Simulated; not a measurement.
**H-GeGe-H chair monolayer in a perpendicular field**

Wanted: the out-of-plane response of the H-GeGe-H chair monolayer. A positive field points along +c.

Program: an electronic-structure code. Level of theory: plane-wave DFT, PBE-D3(BJ), built-in PAW (set soft_1); PAW set soft_1. Results are calculated unless marked as measured.

## (1) Starting point

The cell holds 4 atoms: 2 H and 2 Ge. Cell: a = 3.960 Å, b = 3.960 Å, c = 38.620 Å, α = 90.0°, β = 90.0°, γ = 120.0°. Vacuum lies along c.

## (2) Relaxing the slab

The starting cell is a guess, so the in-plane lattice and the atoms are relaxed first, with the slab cut off from its images along the normal.

The input, input.yaml:

```yaml
crystal:
  lattice:
    - [3.96, 0.0, 0.0]
    - [-1.98, 3.429460599, 0.0]
    - [0.0, 0.0, 38.6199999984]
  atoms:
    - { symbol: H, position: [0.6666666667, 0.3333333333, 0.4505437597] }
    - { symbol: Ge, position: [0.6666666667, 0.3333333333, 0.4896426722] }
    - { symbol: Ge, position: [0.3333333333, 0.6666666667, 0.5103573278] }
    - { symbol: H, position: [0.3333333333, 0.6666666667, 0.5494562403] }
  periodic: [true, true, false]
kpoints:
  mp_grid: { grid: [12, 12, 1] }
hamiltonian:
  xc: pbe
  dispersion: d3bj
  pseudopotentials: { kind: paw, paw: { folder: soft_1 } }
scf:
  occupations: { method: fermi_dirac, width: 0.05 }
  convergence: { dr2_threshold: 1.0e-09 }
relax:
  f_tol: 0.004
  max_steps: 90
  cell: {}
output:
  write_potential: true
  write_density: true
  volumetric_format: npy
```

The run is started by

```console
$ dft run input.yaml --threads 2 --pin off --max-ram 3072MiB --backend cpu --events-out ev --progress --plain --runs-dir out
```

Numbers of over 12 decimals in the logs are rounded to 6 here.

Output:

```text
Warning: relax.cell: scf.convergence.dr2_threshold = 1e-9 eV is looser than the 2.09432417188e-10 eV advised for a relaxation that steers and ends on the stress (1e-10 eV for each atom of the cell: 4, times the square of relax.cell.stress_2d_tol = 0.05 N/m over 13.8 Å (the atoms' height at the walk's start and 5 Å past either face), 3.618e-2 GPa, over a crystal's default 0.05). What an SCF threshold leaves in a stress goes as its square root, and in the free energy as the threshold itself, and one threshold admits the most on a small cell: [figures from the program's tests cut] Set scf.convergence.dr2_threshold to 2.09432417188e-10 eV or tighter. [rest of the remark cut]
Engine: dft, aarch64-unknown-linux-gnu
Pseudopotentials: kind: paw
Pseudopotential: H, paw, valence charge 1, recommended cutoff 420 eV (normal), soft_1/H.paw
Pseudopotential: Ge, paw, valence charge 14, recommended cutoff 420 eV (normal), soft_1/Ge.paw
Functional definition: PBE
  parameter kappa = 0.804
  parameter beta = 0.066725
  exchange = pbe_x(kappa = kappa, mu = beta*pi^2/3)
  correlation = pbe_c(beta = beta)
Crystal: 4 atoms, lattice volume = 524.485 Å³
Basis set: ecut = 420 eV, 10365 PW (Γ), exchange–correlation on 54×54×540 points (8 copies of the dense FFT grid, shifted against one another)
Bands: 19, of which v1, the nominal top of the filled ones, is band 15 counted from 1 (14 counted from 0)
Symmetry: 12 space group operations
Space group: P-3m1 (ITA 164), of the structure as read, at distance tolerance 8.1e-5 Å
k-points: 19 of 144
Non-local potential: H, projectors of the file, l = 0: 2, l = 1: 1
Non-local potential: Ge, projectors of the file, l = 0: 2, l = 1: 2, l = 2: 3, l = 3: 1
PAW form: soft (Blöchl's): semilocal exchange-correlation on the pseudo side does not see the compensation charge
PAW one-centre angular grid: H, 110 points (default); XC on 64 Gauss nodes
PAW one-centre angular grid: Ge, 590 points (default); XC on 64 Gauss nodes
Initial density: superposition of atomic densities (neutral atoms: chi_scale 0, normalization atom)
Initial wavefunctions: pseudopotential atomic-orbital guess
Functional: x = pbe(κ = 0.804, μ = 0.219515), c = pbe(β = 0.066725)
SCF iter   1: F=—  HF=-8622.172800 eV  |F-HF|=—  |Δ(HF+E_count)|=         —  Δρ=2.08e-2  dr2=1.91e0  ethr=3.10e-3  ⟨swp⟩=10.5  Hψ=2419  notcnv=0
preconditioner: auto → Resta (q_TF=auto, 1.694 Å⁻¹)  ε∞=1.3  [insulator: Δε(μ)=1.510 eV  Ē_g=9.816 eV  σ=0.050 eV  W_gap=1.00  n_scr=20 (ndim 8)  ℏωp=5.1 eV  f_vac=0.828  D(μ)=0.00/eV (n_scr^D=0)  ε∞_Penn≈1.3  vacuum switching on, ρ_ref=7.0e-3 e/Å³]
SCF iter   2: F=—  HF=-8621.697812 eV  |F-HF|=—  |Δ(HF+E_count)|=   4.75e-1  Δρ=8.55e-3  dr2=3.32e-1  ethr=3.10e-3  ⟨swp⟩=3.2  Hψ=718  notcnv=0
SCF iter   3: F=—  HF=-8621.612508 eV  |F-HF|=—  |Δ(HF+E_count)|=   8.53e-2  Δρ=1.01e-3  dr2=2.62e-3  ethr=1.11e-3  ⟨swp⟩=4.4  Hψ=710  notcnv=0
SCF iter   4: F=—  HF=-8621.611438 eV  |F-HF|=—  |Δ(HF+E_count)|=   1.07e-3  Δρ=3.10e-4  dr2=2.07e-4  ethr=8.73e-6  ⟨swp⟩=3.1  Hψ=820  notcnv=0
SCF iter   5: F=—  HF=-8621.611613 eV  |F-HF|=—  |Δ(HF+E_count)|=   1.75e-4  Δρ=7.30e-5  dr2=1.87e-5  ethr=6.91e-7  ⟨swp⟩=2.2  Hψ=666  notcnv=0
SCF iter   6: F=—  HF=-8621.611572 eV  |F-HF|=—  |Δ(HF+E_count)|=   4.10e-5  Δρ=1.12e-5  dr2=7.40e-7  ethr=6.25e-8  ⟨swp⟩=2.9  Hψ=693  notcnv=0
SCF iter   7: F=—  HF=-8621.611573 eV  |F-HF|=—  |Δ(HF+E_count)|=   5.01e-7  Δρ=3.37e-6  dr2=5.12e-8  ethr=2.47e-9  ⟨swp⟩=2.9  Hψ=692  notcnv=0
SCF iter   8: F=—  HF=-8621.611573 eV  |F-HF|=—  |Δ(HF+E_count)|=   1.17e-7  Δρ=5.30e-7  dr2=1.48e-9  ethr=1.71e-10  ⟨swp⟩=3.5  Hψ=690  notcnv=0
SCF iter   9: F=-8621.611573 eV  HF=-8621.611573 eV  |F-HF|=3.44e-10  |Δ(HF+E_count)|=   3.33e-9  Δρ=5.26e-8  dr2=9.45e-12  ethr=3.33e-12  ⟨swp⟩=9.5  Hψ=2233  notcnv=0
SCF 1 converged in 9 iterations: F = -8621.611573 eV  dr2 = 9.45e-12
  greatest PAW one-centre occupation: 0.998 electrons in one spin orbital (limit 2), on the Ge atom at site 2 (counted from 0), in its partial waves of l = 2
relax step   1: F+E_penalty+E_count = -8621.61157274 eV  Δ(F+E_penalty+E_count) = +0.000e0 eV  max|allowed force component| = 7.281e-1 eV/Å  Δτ_max = 0.0000 Å  P = +1.112 N/m  Ω = 524.485 Å³  fix = [c, alpha, beta]  reactions: c +0.000 N/m  (9 SCF iters, accepted)
Crystal: 4 atoms, lattice volume = 536.888 Å³
Basis set: ecut = 420 eV, 10569 PW (Γ), exchange–correlation on 54×54×540 points (8 copies of the dense FFT grid, shifted against one another)
Initial density: handed on by an earlier stage of this run
Initial wavefunctions: those handed on with the density
iter 1 solved again at ethr=2.36e-5 eV; its pass at ethr=3.10e-3 eV (dr2=7.09e-3 eV) is discarded
SCF iter   1: F=—  HF=-8621.650916 eV  |F-HF|=—  |Δ(HF+E_count)|=         —  Δρ=1.31e-3  dr2=7.03e-3  ethr=2.36e-5  ⟨swp⟩=2.1  Hψ=2413  notcnv=0
preconditioner: auto → Resta (q_TF=auto, 1.687 Å⁻¹)  ε∞=1.3  [insulator: Δε(μ)=1.231 eV  Ē_g=9.213 eV  σ=0.050 eV  W_gap=1.00  n_scr=20 (ndim 8)  ℏωp=5.1 eV  f_vac=0.850  D(μ)=0.00/eV (n_scr^D=0)  ε∞_Penn≈1.3  vacuum switching on, ρ_ref=6.2e-3 e/Å³]
SCF iter   2: F=—  HF=-8621.649189 eV  |F-HF|=—  |Δ(HF+E_count)|=   1.73e-3  Δρ=6.74e-4  dr2=1.23e-3  ethr=2.34e-5  ⟨swp⟩=2.2  Hψ=509  notcnv=0
SCF iter   3: F=—  HF=-8621.648983 eV  |F-HF|=—  |Δ(HF+E_count)|=   2.05e-4  Δρ=9.46e-5  dr2=8.09e-5  ethr=4.12e-6  ⟨swp⟩=3.0  Hψ=715  notcnv=0
SCF iter   4: F=—  HF=-8621.648902 eV  |F-HF|=—  |Δ(HF+E_count)|=   8.15e-5  Δρ=2.12e-5  dr2=1.71e-6  ethr=2.70e-7  ⟨swp⟩=2.3  Hψ=669  notcnv=0
SCF iter   5: F=—  HF=-8621.648908 eV  |F-HF|=—  |Δ(HF+E_count)|=   5.85e-6  Δρ=8.11e-6  dr2=1.93e-7  ethr=5.71e-9  ⟨swp⟩=2.6  Hψ=678  notcnv=0
SCF iter   6: F=—  HF=-8621.648908 eV  |F-HF|=—  |Δ(HF+E_count)|=   2.90e-7  Δρ=1.38e-6  dr2=5.35e-9  ethr=6.42e-10  ⟨swp⟩=2.5  Hψ=673  notcnv=0
SCF iter   7: F=-8621.648908 eV  HF=-8621.648908 eV  |F-HF|=1.71e-10  |Δ(HF+E_count)|=   5.31e-9  Δρ=1.35e-7  dr2=1.29e-10  ethr=3.33e-12  ⟨swp⟩=10.5  Hψ=2403  notcnv=0
SCF 2 converged in 7 iterations: F = -8621.648908 eV  dr2 = 1.29e-10
relax step   2: F+E_penalty+E_count = -8621.64890793 eV  Δ(F+E_penalty+E_count) = -3.734e-2 eV  max|allowed force component| = 1.917e-1 eV/Å  Δτ_max = 0.0320 Å  P = +0.681 N/m  Ω = 536.888 Å³  energy of the carried Pulay correction = -7.439e-4 eV  fix = [c, alpha, beta]  reactions: c +0.000 N/m  (7 SCF iters, accepted)
Crystal: 4 atoms, lattice volume = 546.986 Å³
Basis set: ecut = 420 eV, 10713 PW (Γ), exchange–correlation on 54×54×540 points (8 copies of the dense FFT grid, shifted against one another)
[...]
SCF iter   3: F=—  HF=-8621.654863 eV  |F-HF|=—  |Δ(HF+E_count)|=   6.50e-5  Δρ=1.17e-4  dr2=4.29e-5  ethr=2.63e-6  ⟨swp⟩=3.0  Hψ=730  notcnv=0
SCF iter   4: F=—  HF=-8621.654802 eV  |F-HF|=—  |Δ(HF+E_count)|=   6.11e-5  Δρ=3.24e-5  dr2=2.71e-6  ethr=1.43e-7  ⟨swp⟩=2.0  Hψ=654  notcnv=0
SCF iter   5: F=—  HF=-8621.654801 eV  |F-HF|=—  |Δ(HF+E_count)|=   1.16e-6  Δρ=5.54e-6  dr2=1.40e-7  ethr=9.03e-9  ⟨swp⟩=2.3  Hψ=678  notcnv=0
SCF iter   6: F=—  HF=-8621.654801 eV  |F-HF|=—  |Δ(HF+E_count)|=   9.81e-8  Δρ=1.43e-6  dr2=8.71e-9  ethr=4.68e-10  ⟨swp⟩=2.7  Hψ=680  notcnv=0
SCF iter   7: F=-8621.654801 eV  HF=-8621.654801 eV  |F-HF|=9.57e-10  |Δ(HF+E_count)|=   1.91e-8  Δρ=1.64e-7  dr2=1.77e-10  ethr=3.33e-12  ⟨swp⟩=10.7  Hψ=2393  notcnv=0
SCF 3 converged in 7 iterations: F = -8621.654801 eV  dr2 = 1.77e-10
relax step   3: F+E_penalty+E_count = -8621.65480117 eV  Δ(F+E_penalty+E_count) = -5.893e-3 eV  max|allowed force component| = 8.004e-2 eV/Å  Δτ_max = 0.0304 Å  P = -0.128 N/m  Ω = 546.986 Å³  energy of the carried Pulay correction = -1.337e-3 eV  fix = [c, alpha, beta]  reactions: c -0.000 N/m  (7 SCF iters, accepted)
[...]
relax step   4: F+E_penalty+E_count = -8621.65652197 eV  Δ(F+E_penalty+E_count) = -1.721e-3 eV  max|allowed force component| = 8.961e-3 eV/Å  Δτ_max = 0.0139 Å  P = -0.001 N/m  Ω = 546.671 Å³  energy of the carried Pulay correction = -1.318e-3 eV  fix = [c, alpha, beta]  reactions: c -0.000 N/m  (6 SCF iters, accepted)
[...]
relax step   5: F+E_penalty+E_count = -8621.65653123 eV  Δ(F+E_penalty+E_count) = -9.264e-6 eV  max|allowed force component| = 1.610e-3 eV/Å  Δτ_max = 0.0004 Å  P = +0.002 N/m  Ω = 546.589 Å³  energy of the carried Pulay correction = -1.314e-3 eV  fix = [c, alpha, beta]  reactions: c +0.000 N/m  (4 SCF iters, accepted)
Basis set: ecut = 420 eV, 10713 PW (Γ), exchange–correlation on 60×60×540 points (8 copies of the dense FFT grid, shifted against one another)
Initial wavefunctions: pseudopotential atomic-orbital guess (no wavefunctions were taken with the density)
iter 1 solved again at ethr=2.96e-7 eV; its pass at ethr=3.10e-3 eV (dr2=8.89e-5 eV) is discarded
SCF iter   1: F=—  HF=-8621.654155 eV  |F-HF|=—  |Δ(HF+E_count)|=         —  Δρ=9.22e-5  dr2=1.57e-6  ethr=2.96e-7  ⟨swp⟩=4.5  Hψ=3652  notcnv=0
preconditioner: auto → Resta (q_TF=auto, 1.682 Å⁻¹)  ε∞=1.3  [insulator: Δε(μ)=1.109 eV  Ē_g=9.136 eV  σ=0.050 eV  W_gap=1.00  n_scr=20 (ndim 8)  ℏωp=5.0 eV  f_vac=0.848  D(μ)=0.00/eV (n_scr^D=0)  ε∞_Penn≈1.3  vacuum switching on, ρ_ref=6.1e-3 e/Å³]
SCF iter   2: F=—  HF=-8621.656661 eV  |F-HF|=—  |Δ(HF+E_count)|=   2.51e-3  Δρ=4.64e-5  dr2=4.75e-7  ethr=5.24e-9  ⟨swp⟩=3.4  Hψ=781  notcnv=0
SCF iter   3: F=—  HF=-8621.657747 eV  |F-HF|=—  |Δ(HF+E_count)|=   1.09e-3  Δρ=1.49e-5  dr2=5.57e-8  ethr=1.58e-9  ⟨swp⟩=4.0  Hψ=814  notcnv=0
SCF iter   4: F=—  HF=-8621.657967 eV  |F-HF|=—  |Δ(HF+E_count)|=   2.20e-4  Δρ=7.63e-7  dr2=3.68e-9  ethr=1.86e-10  ⟨swp⟩=3.1  Hψ=727  notcnv=0
iter 5 met the thresholds in force, and the SCF goes on: an eigenvalue changes by 2.09 meV, over its tolerance of 1.10 meV (output.eigenvalues, Limitations)
SCF iter   5: F=-8621.657967 eV  HF=-8621.657967 eV  |F-HF|=6.74e-7  |Δ(HF+E_count)|=   4.82e-7  Δρ=3.82e-7  dr2=3.59e-10  ethr=3.33e-12  ⟨swp⟩=20.2  Hψ=2937  notcnv=0
SCF iter   6: F=-8621.657967 eV  HF=-8621.657967 eV  |F-HF|=1.11e-8  |Δ(HF+E_count)|=   6.63e-7  Δρ=4.65e-8  dr2=1.62e-11  ethr=1.20e-12  ⟨swp⟩=7.9  Hψ=2137  notcnv=0
SCF 6 converged in 6 iterations: F = -8621.657967 eV  dr2 = 1.62e-11
relax step   6: F+E_penalty+E_count = -8621.65796749 eV  Δ(F+E_penalty+E_count) = -1.436e-3 eV  max|allowed force component| = 2.297e-3 eV/Å  Δτ_max = 0.0000 Å  P = +0.012 N/m  Ω = 546.589 Å³  fix = [c, alpha, beta]  reactions: c +0.000 N/m  stress off target by 1.17e-2 N/m on what of the cell is left free  SCF on the basis re-selected at this cell (its energy is not comparable with the rows above)  (6 SCF iters)
basis re-selected at this cell: Δ(F+E_penalty+E_count) = -1.436e-3 eV, ΔP = +0.009 N/m vs the last step (what re-selecting the basis moved, of the pressure what is left beyond the Pulay correction that the steps carried, after the strain that the cell walked since its last selection, with what the two solves' SCF thresholds leave and, on support functions, any second-order correction that the steps lacked; it is no measure of the basis error at this ecutwfc). The dense FFT grid was sized anew with the basis: this SCF ran on 30×30×270 points, the steps before it on 27×27×270, so part of this shift can come from that change (see relax.cell in the input reference). [rest of the remark cut]
WARN: The output density's exchange-correlation potential varies sharply where the density is thin. Do not read a vacuum level from v_tot or v_xc, or from such a field of the output density. On a cell that repeats whose density bears no net charge and no dipole along the vacuum's axis use v_es (v_loc + v_h of the components); under efield.dipole_correction with no amplitude use v_es + v_field, which holds any externa [...]
SCF converged after 6 iterations
an eigenvalue changed by more than its tolerance at an iteration that met the thresholds in force, so the SCF went on 1 time: the last check found none over its tolerance
Free energy (F): -8621.657967 eV
Harris-Foulkes:  -8621.657967 eV  (|F-HF|=1.11e-8)
Internal energy: -8621.657967 eV  (E = F + TS)
E sigma→0 (E₀):  -8621.657967 eV
Entropy (-TS):   -0.000000 eV (-0.000 meV/atom)
Fermi energy:    -4.317612 eV
--- Per-component energies (eV) ---
  E_band       = -673.345847
  E_kinetic    = 210.708589
  E_local      = -55192.079822  (includes V_loc(G=0)·N_el)
  E_nonlocal   = 438.167716
  E_hartree    = 27304.463167
  E_xc         = -159.719283
  E_vxc        = -151.339778  (∫ρ·V_xc dr)
  E_paw        = -4029.672994  (= ΣΔE_a)
  E_vpaw       = -587.727605  (= ΣTr[D̂ρ^β])
  E_aug_tail   = -0.001834  (compensation charges beyond the density's cutoff)
  E_ewald      = 22806.812856
  E_disp       = -0.336362  (pairwise vdW)
  E_smearing   = -0.000000  (= −TS)
  E_closure    = -0.000000  (closes the sum)
  Σ components = -8621.657967   (vs F -8621.657967, Δ=0.00e0)
--- Forces (eV/Å), atoms counted from 1 ---
  atom   1  H     -0.00000000    -0.00000000     0.00200010
  atom   2  Ge     0.00000000     0.00000000    -0.00229701
  atom   3  Ge    -0.00000000    -0.00000000     0.00229701
  atom   4  H      0.00000000     0.00000000    -0.00200010
  max |Σ_I F_I| component: 4.63e-18 eV/Å
--- 2D stress c σ (N/m, compression-positive) ---
        0.011716      -0.000000       0.000000
       -0.000000       0.011716      -0.000000
        0.000000      -0.000000       0.000000
  P = ½ c Tr σ = 0.0117 N/m
--- Band table (eV; the first three rows and the last of 19) ---
  k-point 0: bands = [... 11 lower, -11.1342, -7.3953, -4.8931, -4.8931, -3.7828, -1.1165, -0.7432, -0.7432]
  k-point 1: bands = [... 11 lower, -11.1382, -7.3995, -5.7714, -5.0509, -2.9801, -1.0481, -0.9470, -0.4719]
  k-point 2: bands = [... 11 lower, -11.1797, -7.4252, -6.9057, -5.4129, -2.4468, -0.8794, -0.7390, 0.0845]
  k-point 18: bands = [... 11 lower, -13.3188, -8.1495, -7.9583, -7.9583, -0.5698, -0.3390, -0.3390, 1.9578]
  the weakly bound empty levels are not read free of the cell's end (no_gap_told)
--- Relaxed structure (5 steps of the walk, 5 accepted, 1 SCFs on fresh bases) ---
  F+E_penalty+E_count = -8621.65796749 eV   max|allowed force component| = 2.297e-3 eV/Å   (the final SCF, on the basis selected at the relaxed cell)
  cell:  # Å, volume = 546.5890 Å³
    - [4.042583, 0.0, 0]
    - [-2.021292, 3.500980, 0]
    - [0, 0, 38.6199999984]
  atoms:
    - { symbol: H, position: [0.666667, 0.333333, 0.450251] }
    - { symbol: Ge, position: [0.666667, 0.333333, 0.490392] }
    - { symbol: Ge, position: [0.333333, 0.666667, 0.509608] }
    - { symbol: H, position: [0.333333, 0.666667, 0.549749] }
```

The job ended after 81 s (2 threads of Arm Neoverse N1, shared host; peak memory 0.72 GiB).

The steps of the relaxation:

| step | energy less that of the first step (eV) | largest force component (eV/Å) | volume (Å³) |
| --- | --- | --- | --- |
| 1 | 0.0000 | 0.7281 | 524.49 |
| 2 | -0.0373 | 0.1917 | 536.89 |
| 3 | -0.0432 | 0.0800 | 546.99 |
| 4 | -0.0449 | 0.0090 | 546.67 |
| 5 | -0.0450 | 0.0016 | 546.59 |
| 6* | -0.0464 | 0.0023 | 546.59 |

Relaxation steps marked * repeat the geometry before them on a plane-wave basis chosen anew for their cell, so energy and pressure can jump there.

Forces are held to the 12 operations that the run works with; a distortion that breaks them can't arise in this run.

| cell as run | before | after | change |
| --- | --- | --- | --- |
| a (Å) | 3.960 | 4.043 | +2.1 % |
| b (Å) | 3.960 | 4.043 | +2.1 % |

The atoms that moved most (Å, along periodic axes as changes of fractional coordinates times the final cell, across vacuum about the mean position):

| atom | dx | dy | dz | length |
| --- | --- | --- | --- | --- |
| Ge3 | 0.000 | 0.000 | -0.029 | 0.029 |
| Ge2 | 0.000 | 0.000 | 0.029 | 0.029 |
| H4 | 0.000 | 0.000 | 0.011 | 0.011 |
| H1 | 0.000 | 0.000 | -0.011 | 0.011 |

Final coordinates:

```cif
data_structure
_symmetry_space_group_name_H-M 'P 1'
_symmetry_Int_Tables_number 1
_cell_length_a 4.0426
_cell_length_b 4.0426
_cell_length_c 38.6200
_cell_angle_alpha 90.000
_cell_angle_beta 90.000
_cell_angle_gamma 120.000
_cell_volume 546.59
loop_
_atom_site_label
_atom_site_type_symbol
_atom_site_fract_x
_atom_site_fract_y
_atom_site_fract_z
_atom_site_occupancy
H1 H 0.66667 0.33333 0.45025 1
Ge2 Ge 0.66667 0.33333 0.49039 1
Ge3 Ge 0.33333 0.66667 0.50961 1
H4 H 0.33333 0.66667 0.54975 1
```

The lattice constant a goes from 3.960 to 4.043 Å.

(Part 1 of 2 ends here.)

[Logs are printed without paths, hosts, clocks, repeated set-up lines and the standing remarks that a program may print on its own settings, such as how far it seeks lower states.]

[Hosts, paths, dates, database ids (printed as entryN), source tags and the programs' standing remarks are cut or masked in the printed files.]

[Maps of the electrostatic potential energy from the program leave out the sawtooth potential of an applied field or a dipole correction, so their vacuum need not be flat; planar profiles and work functions include it.]
